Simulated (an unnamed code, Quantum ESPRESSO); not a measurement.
# Mode couplings of AgAu in the L10 ordering in a second program, part 3 of 5

Each step names its level of theory.

So far, highest frequency, solved or plainly interpolated (cm⁻¹): step 4 (second program, linear response: Gaussian smearing of 0.2 eV) 185. The relaxed cell has a = 2.813, c = 4.103 Å (conventional setting).

The structure was built from a prototype and need not be the compound's stable phase.

### Step 5. Second program, ground state

Level of this step: DFT LDA, scalar-relativistic, plane waves, GBRV ultrasoft pseudopotentials (Quantum ESPRESSO).

ph.x needs a tightly converged ground state on the same k mesh; the cell is that of the step before.

File pw.in:

```
 &control
    calculation='scf',
    prefix='x',
    outdir='./tmp',
    pseudo_dir='./pseudo',
    tprnfor=.true.,
    tstress=.true.,
 /
 &system
    ibrav=6,
    celldm(1)=5.31645809,
    celldm(3)=1.45845816,
    nat=2,
    ntyp=2,
    ecutwfc=35.0,
    ecutrho=280.0,
    occupations='smearing',
    smearing='gaussian',
    degauss=0.01469973,
    nbnd=25,
 /
 &electrons
    conv_thr=1.0d-11,
    mixing_beta=0.5,
 /
ATOMIC_SPECIES
 Ag    107.8682  Ag.upf
 Au    196.9666  Au.upf
ATOMIC_POSITIONS crystal
 Ag     0.000000000   0.000000000   0.000000000
 Au     0.500000000   0.500000000   0.500000000
K_POINTS automatic
 8 8 6 0 0 0
```

Started as:

```
$ OMP_NUM_THREADS=1 mpirun -n 4 pw.x -nk 4 -in pw.in > pw.x.log
```

What it wrote:

```text
[banner, memory and clock lines left out]
Program PWSCF v.7.5

     G-vector sticks info

     bravais-lattice index     =            6
     lattice parameter (alat)  =       5.3165  a.u.
     unit-cell volume          =     219.1599 (a.u.)^3
     number of atoms/cell      =            2
     number of atomic types    =            2
     number of electrons       =        30.00
     number of Kohn-Sham states=           25
     kinetic-energy cutoff     =      35.0000  Ry
     charge density cutoff     =     280.0000  Ry
     scf convergence threshold =      1.0E-11
     mixing beta               =       0.5000
     number of iterations used =            8  plain     mixing
     Exchange-correlation= SLA  PZ   NOGX NOGC
                           (   1   1   0   0   0   0   0)

     celldm(1)=   5.316458  celldm(2)=   0.000000  celldm(3)=   1.458458
     celldm(4)=   0.000000  celldm(5)=   0.000000  celldm(6)=   0.000000

     crystal axes: (cart. coord. in units of alat)
               a(1) = (   1.000000   0.000000   0.000000 )
               a(2) = (   0.000000   1.000000   0.000000 )
               a(3) = (   0.000000   0.000000   1.458458 )

     reciprocal axes: (cart. coord. in units 2 pi/alat)
               b(1) = (  1.000000  0.000000  0.000000 )
               b(2) = (  0.000000  1.000000  0.000000 )
               b(3) = (  0.000000  0.000000  0.685656 )

     PseudoPot. # 1 for Ag read from file:
     ./pseudo/Ag.upf
     Pseudo is Ultrasoft + core correction, Zval = 19.0
     Using radial grid of  887 points,  6 beta functions with:
                l(1) =   0
                l(2) =   0
                l(3) =   1
                l(4) =   1
                l(5) =   2
                l(6) =   2
     Q(r) pseudized with  6 coefficients,  rinner =    1.300   1.300   1.300
                                                       1.300   1.300

     PseudoPot. # 2 for Au read from file:
     ./pseudo/Au.upf
     Pseudo is Ultrasoft + core correction, Zval = 11.0
     Using radial grid of  985 points,  7 beta functions with:
                l(1) =   0
                l(2) =   0
                l(3) =   1
                l(4) =   1
                l(5) =   2
                l(6) =   2
                l(7) =   3
     Q(r) pseudized with  6 coefficients,  rinner =    1.900   1.900   1.900
                                                       1.900   1.900   1.900
                                                       1.900

     atomic species   valence    mass     pseudopotential
     Ag               19.00   107.86820     Ag( 1.00)
     Au               11.00   196.96660     Au( 1.00)

     16 Sym. Ops., with inversion, found

   Cartesian axes

     site n.     atom                  positions (alat units)
         1        Ag     tau(   1) = (   0.0000000   0.0000000   0.0000000  )
         2        Au     tau(   2) = (   0.5000000   0.5000000   0.7292291  )

     number of k points=    60  Gaussian smearing, width (Ry)=  0.0147
                       cart. coord. in units 2pi/alat
        k(    1) = (   0.0000000   0.0000000   0.0000000), wk =   0.0052083
        k(    2) = (   0.0000000   0.0000000   0.1142759), wk =   0.0104167
        k(    3) = (   0.0000000   0.0000000   0.2285519), wk =   0.0104167
        k(    4) = (   0.0000000   0.0000000  -0.3428278), wk =   0.0052083
        k(    5) = (   0.0000000   0.1250000   0.0000000), wk =   0.0208333
        k(    6) = (   0.0000000   0.1250000   0.1142759), wk =   0.0416667
        k(    7) = (   0.0000000   0.1250000   0.2285519), wk =   0.0416667
        k(    8) = (   0.0000000   0.1250000  -0.3428278), wk =   0.0208333
        k(    9) = (   0.0000000   0.2500000   0.0000000), wk =   0.0208333
        k(   10) = (   0.0000000   0.2500000   0.1142759), wk =   0.0416667
        k(   11) = (   0.0000000   0.2500000   0.2285519), wk =   0.0416667
        k(   12) = (   0.0000000   0.2500000  -0.3428278), wk =   0.0208333
        k(   13) = (   0.0000000   0.3750000   0.0000000), wk =   0.0208333
        k(   14) = (   0.0000000   0.3750000   0.1142759), wk =   0.0416667
        k(   15) = (   0.0000000   0.3750000   0.2285519), wk =   0.0416667
        k(   16) = (   0.0000000   0.3750000  -0.3428278), wk =   0.0208333
[...]
k(   53) = (   0.3750000  -0.5000000   0.0000000), wk =   0.0208333
        k(   54) = (   0.3750000  -0.5000000   0.1142759), wk =   0.0416667
        k(   55) = (   0.3750000  -0.5000000   0.2285519), wk =   0.0416667
        k(   56) = (   0.3750000  -0.5000000  -0.3428278), wk =   0.0208333
        k(   57) = (  -0.5000000  -0.5000000   0.0000000), wk =   0.0052083
        k(   58) = (  -0.5000000  -0.5000000   0.1142759), wk =   0.0104167
        k(   59) = (  -0.5000000  -0.5000000   0.2285519), wk =   0.0104167
        k(   60) = (  -0.5000000  -0.5000000  -0.3428278), wk =   0.0052083

     Dense  grid:    17249 G-vectors     FFT dimensions: (  30,  30,  45)

     Smooth grid:     6113 G-vectors     FFT dimensions: (  24,  24,  30)

     Initial potential from superposition of free atoms

     starting charge      29.4999, renormalised to      30.0000
     Starting wfcs are   22 randomized atomic wfcs +    3 random wfcs

     Self-consistent Calculation

     iteration #  1     ecut=    35.00 Ry     beta= 0.50
     Davidson diagonalization with overlap
     ethr =  1.00E-02,  avg # of iterations =  4.8

     total energy              =    -410.28742021 Ry
     estimated scf accuracy    <       0.91410292 Ry

     iteration #  2     ecut=    35.00 Ry     beta= 0.50
     Davidson diagonalization with overlap
     ethr =  3.05E-03,  avg # of iterations =  2.0

     total energy              =    -410.55481302 Ry
     estimated scf accuracy    <       0.36102194 Ry

     iteration #  3     ecut=    35.00 Ry     beta= 0.50
     Davidson diagonalization with overlap
     ethr =  1.20E-03,  avg # of iterations =  2.0

     total energy              =    -410.62557941 Ry
     estimated scf accuracy    <       0.02268786 Ry

     iteration #  4     ecut=    35.00 Ry     beta= 0.50
     Davidson diagonalization with overlap
     ethr =  7.56E-05,  avg # of iterations =  3.4

     total energy              =    -410.63049301 Ry
     estimated scf accuracy    <       0.00196594 Ry

     iteration #  5     ecut=    35.00 Ry     beta= 0.50
     Davidson diagonalization with overlap
     ethr =  6.55E-06,  avg # of iterations =  6.9

     total energy              =    -410.63096022 Ry
     estimated scf accuracy    <       0.00033558 Ry

[...]
k = 0.0000 0.0000 0.0000 (   767 PWs)   bands (ev):

   -74.5982 -38.1534 -38.1006 -38.1006   7.7725  10.1390  10.3212  12.1141
    12.3750  12.3750  13.5250  13.7030  14.8859  15.0673  15.0673  18.0229
    23.4605  28.0783  28.0783  32.7304  35.2610  36.3955  36.4483  36.8849
    36.8849

          k = 0.0000 0.0000 0.1143 (   747 PWs)   bands (ev):

   -74.5982 -38.1536 -38.1006 -38.1006   8.0574  10.2629  10.4221  11.9793
    12.5050  12.5050  13.3741  13.7451  14.8248  14.8248  14.8357  16.4956
    25.4752  28.6627  28.6627  32.9709  35.0654  35.6807  36.3750  36.4264
    36.4264

          k = 0.0000 0.0000 0.2286 (   742 PWs)   bands (ev):

   -74.5982 -38.1543 -38.1007 -38.1007   8.8055  10.5456  10.7016  11.6330
    12.8733  12.8733  13.0368  13.8434  14.2446  14.2446  14.2694  14.7215
    29.1796  30.2349  30.2349  33.5104  34.4236  34.8478  34.8478  35.0409
    36.1796

          k = 0.0000 0.0000-0.3428 (   742 PWs)   bands (ev):

   -74.5982 -38.1547 -38.1006 -38.1006   9.3787  10.6945  10.9931  11.3086
    12.9771  13.0372  13.2681  13.2681  13.7497  13.7497  13.9035  14.6535
    32.0289  32.0289  32.1711  32.9604  32.9604  33.7326  33.8276  35.0948
    36.1999

          k = 0.0000 0.1250 0.0000 (   754 PWs)   bands (ev):

   -74.5969 -38.1517 -38.1183 -38.0992   8.1403  10.3239  10.5584  12.2397
    12.2625  12.4753  13.5663  13.5855  14.2272  14.6341  14.9761  19.2237
    23.3096  26.3475  28.7575  32.9973  34.6269  35.9792  36.0832  37.6119
    38.0658

          k = 0.0000 0.1250 0.1143 (   753 PWs)   bands (ev):

   -74.5969 -38.1520 -38.1183 -38.0992   8.4075  10.4370  10.6659  12.0541
[...]
38.0635

          k = 0.0000 0.1250 0.2286 (   753 PWs)   bands (ev):

[...]
38.1680

          k = 0.0000 0.1250-0.3428 (   756 PWs)   bands (ev):

[...]
38.3853

          k = 0.0000 0.2500 0.0000 (   754 PWs)   bands (ev):

[...]
38.5246

          k = 0.0000 0.2500 0.1143 (   761 PWs)   bands (ev):

[...]
38.5437

          k = 0.0000 0.2500 0.2286 (   766 PWs)   bands (ev):

[...]
38.5509

          k = 0.0000 0.2500-0.3428 (   768 PWs)   bands (ev):

[...]
38.5936

          k = 0.0000 0.3750 0.0000 (   772 PWs)   bands (ev):

[...]
38.5182

          k = 0.0000 0.3750 0.1143 (   761 PWs)   bands (ev):

[...]
38.5638

          k = 0.0000 0.3750 0.2286 (   767 PWs)   bands (ev):

[...]
38.5687

          k = 0.0000 0.3750-0.3428 (   754 PWs)   bands (ev):

[...]
k = 0.0000-0.5000 0.0000 (   770 PWs)   bands (ev):

[...]
k = 0.0000-0.5000 0.1143 (   768 PWs)   bands (ev):

[...]
k = 0.0000-0.5000 0.2286 (   756 PWs)   bands (ev):

[...]
k = 0.0000-0.5000-0.3428 (   760 PWs)   bands (ev):

[...]
k = 0.1250 0.1250 0.0000 (   755 PWs)   bands (ev):

[...]
k = 0.1250 0.1250 0.1143 (   754 PWs)   bands (ev):

[...]
k = 0.1250 0.1250 0.2286 (   759 PWs)   bands (ev):

[...]
k = 0.1250 0.1250-0.3428 (   760 PWs)   bands (ev):

[...]
k = 0.1250 0.2500 0.0000 (   762 PWs)   bands (ev):

[...]
k = 0.1250 0.2500-0.3428 (   770 PWs)   bands (ev):

[...]
k = 0.1250 0.3750-0.3428 (   770 PWs)   bands (ev):

[...]
k = 0.1250-0.5000 0.0000 (   772 PWs)   bands (ev):

[...]
k = 0.1250-0.5000 0.1143 (   772 PWs)   bands (ev):

[...]
k = 0.1250-0.5000 0.2286 (   768 PWs)   bands (ev):

[...]
k = 0.1250-0.5000-0.3428 (   776 PWs)   bands (ev):

[...]
k = 0.2500 0.2500 0.1143 (   765 PWs)   bands (ev):

[...]
k = 0.2500 0.2500 0.2286 (   771 PWs)   bands (ev):

[...]
k = 0.2500 0.2500-0.3428 (   770 PWs)   bands (ev):

[...]
k = 0.2500 0.3750 0.0000 (   782 PWs)   bands (ev):

[...]
k = 0.2500 0.3750 0.1143 (   767 PWs)   bands (ev):

[...]
k = 0.2500 0.3750 0.2286 (   771 PWs)   bands (ev):

[...]
k = 0.2500 0.3750-0.3428 (   766 PWs)   bands (ev):

[...]
k = 0.2500-0.5000 0.0000 (   784 PWs)   bands (ev):

[...]
k = 0.2500-0.5000 0.1143 (   778 PWs)   bands (ev):

[...]
k = 0.2500-0.5000 0.2286 (   766 PWs)   bands (ev):

[...]
k = 0.2500-0.5000-0.3428 (   764 PWs)   bands (ev):

[...]
k = 0.3750 0.3750 0.0000 (   767 PWs)   bands (ev):

[...]
k = 0.3750 0.3750 0.1143 (   774 PWs)   bands (ev):

[...]
k = 0.3750 0.3750 0.2286 (   772 PWs)   bands (ev):

[...]
k = 0.3750 0.3750-0.3428 (   770 PWs)   bands (ev):

[...]
k = 0.3750-0.5000 0.0000 (   762 PWs)   bands (ev):

[...]
36.3442

          k = 0.3750-0.5000 0.1143 (   770 PWs)   bands (ev):

[...]
37.9844

          k = 0.3750-0.5000 0.2286 (   770 PWs)   bands (ev):

[...]
38.5672

          k = 0.3750-0.5000-0.3428 (   768 PWs)   bands (ev):

[...]
38.5576

          k =-0.5000-0.5000 0.0000 (   776 PWs)   bands (ev):

[...]
36.1753

          k =-0.5000-0.5000 0.1143 (   780 PWs)   bands (ev):

[...]
14.2203  14.2203  14.2455  14.6439  14.7075  15.7232  19.4925  19.4925
    22.9315  25.0612  26.9470  26.9593  26.9593  27.3425  35.6212  36.6741
    36.6744

          k =-0.5000-0.5000 0.2286 (   764 PWs)   bands (ev):

   -74.5809 -38.2093 -38.2093 -38.1324  10.6267  10.8523  11.0593  11.0593
    12.9949  12.9949  13.7255  14.1583  14.6444  15.7239  21.3289  21.3289
    22.7532  24.5357  25.4851  25.4851  26.0247  27.3470  37.9737  37.9737
    38.4742

          k =-0.5000-0.5000-0.3428 (   768 PWs)   bands (ev):

   -74.5809 -38.2093 -38.2093 -38.1325  10.8928  11.1684  11.8849  11.8849
    11.8978  11.8978  13.4014  13.8000  14.6447  15.7243  22.6588  22.9596
    22.9596  23.9661  23.9661  24.3201  25.6984  27.3387  38.5518  38.5531
    38.5531

     the Fermi energy is    17.2932 ev

!    total energy              =    -410.63101572 Ry
     estimated scf accuracy    <          1.8E-12 Ry
     smearing contrib. (-TS)   =      -0.00105638 Ry
     internal energy E=F+TS    =    -410.62995934 Ry

     The total energy is F=E-TS. E is the sum of the following terms:
     one-electron contribution =    -125.95028557 Ry
     hartree contribution      =      86.94670583 Ry
     xc contribution           =     -90.78181527 Ry
     ewald contribution        =    -280.84456434 Ry

     convergence has been achieved in  10 iterations

     Forces acting on atoms (cartesian axes, Ry/au):

     atom    1 type  1   force =     0.00000000    0.00000000    0.00000000
     atom    2 type  2   force =     0.00000000    0.00000000    0.00000000

     Total force =     0.000000     Total SCF correction =     0.000000

     Computing stress (Cartesian axis) and pressure

          total   stress  (Ry/bohr**3)                   (kbar)     P=        2.24
   0.00003695   0.00000000   0.00000000            5.44        0.00        0.00
   0.00000000   0.00003695   0.00000000            0.00        5.44        0.00
   0.00000000   0.00000000  -0.00002812            0.00        0.00       -4.14

     XML data file, charge density, pseudopotentials, collected wavefunctions
```

This step gave:

| Property | Result |
| --- | --- |
| pressure | 0.2247 GPa |

With these potentials, mesh and smearing the cell is at 0.22 GPa.

(Continued in part 4 of 5.)

[Logs are printed without paths, hosts, clocks, repeated set-up lines and the standing remarks that a program may print on its own settings, such as how far it seeks lower states.]

[Hosts, paths, dates, database ids (printed as entryN), source tags and the programs' standing remarks are cut or masked in the printed files.]
